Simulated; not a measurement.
Records of electronic-structure calculations.

## Electron–phonon scattering in Ag-Au-Ag stack of (111) layers

The cell holds 3 atoms: 2 Ag and 1 Au. Cell: a = 2.850 Å, b = 2.850 Å, c = 33.222 Å, α = 90.0°, β = 90.0°, γ = 120.0°. Vacuum lies along c.

```xyz
3
Lattice="2.8499 0.0000 0.0000 -1.4249 2.4681 0.0000 0.0000 0.0000 33.2224" Properties=species:S:1:pos:R:3
Ag    0.0000    0.0000    5.3198
Au    0.0000    1.6454    7.8556
Ag    1.4249    0.8227   10.3914
```

```
method                                          : DFT PBE, scalar-relativistic, plane waves, PAW
program                                         : unnamed code
settings of one run                             : cutoff 420 eV, 18×18×1 k-mesh, Methfessel-Paxton occupations, smearing width 0.2 eV, 24×24×1 scattering mesh, 6×6×1 q-mesh
cost                                            : 8 runs, 35 min in all on 8 threads of Arm Neoverse V1, shared host (the runs of this entry)
notes                                           : Values taken over the cell’s volume include its vacuum. The program’s warnings: eigensolver not converged and symmetry narrowed by fft grid. No spin–orbit coupling, which matters for Au. The structure is a hand-built model. In the run quoted no mode is imaginary at the wavevectors of the 6×6×1 mesh; wavevectors off that mesh are interpolated. Only scattering by harmonic phonons counts; impurities, grain boundaries and thermal expansion are left out. The structure was built by hand as an ordered model, and its stability against other phases was not tested.
run                                             : PBE, q 6×6×1, k 18×18×1, scattering 24×24×1
coupling constant λ                             : 0.286
log mean phonon energy ħω_log                   : 4.04 meV
states at the Fermi level                       : 0.461 states/eV/spin/cell
sheet resistance at 300 K                       : 28.8 Ω per square
change between its two finest scattering meshes : λ 2 %
time of that run                                : 24 min
```

On the last rung that gave a resistivity at the base settings (q 6×6×1, k 18×18×1, scattering 24×24×1), Ag-Au-Ag stack of (111) layers has λ = 0.29 and a phonon-limited sheet resistance of 28.8 Ω per square at 300 K.

[Logs are printed without paths, hosts, clocks, repeated set-up lines and the standing remarks that a program may print on its own settings, such as how far it seeks lower states.]

[Hosts, paths, dates, database ids (printed as entryN), source tags and the programs' standing remarks are cut or masked in the printed files.]
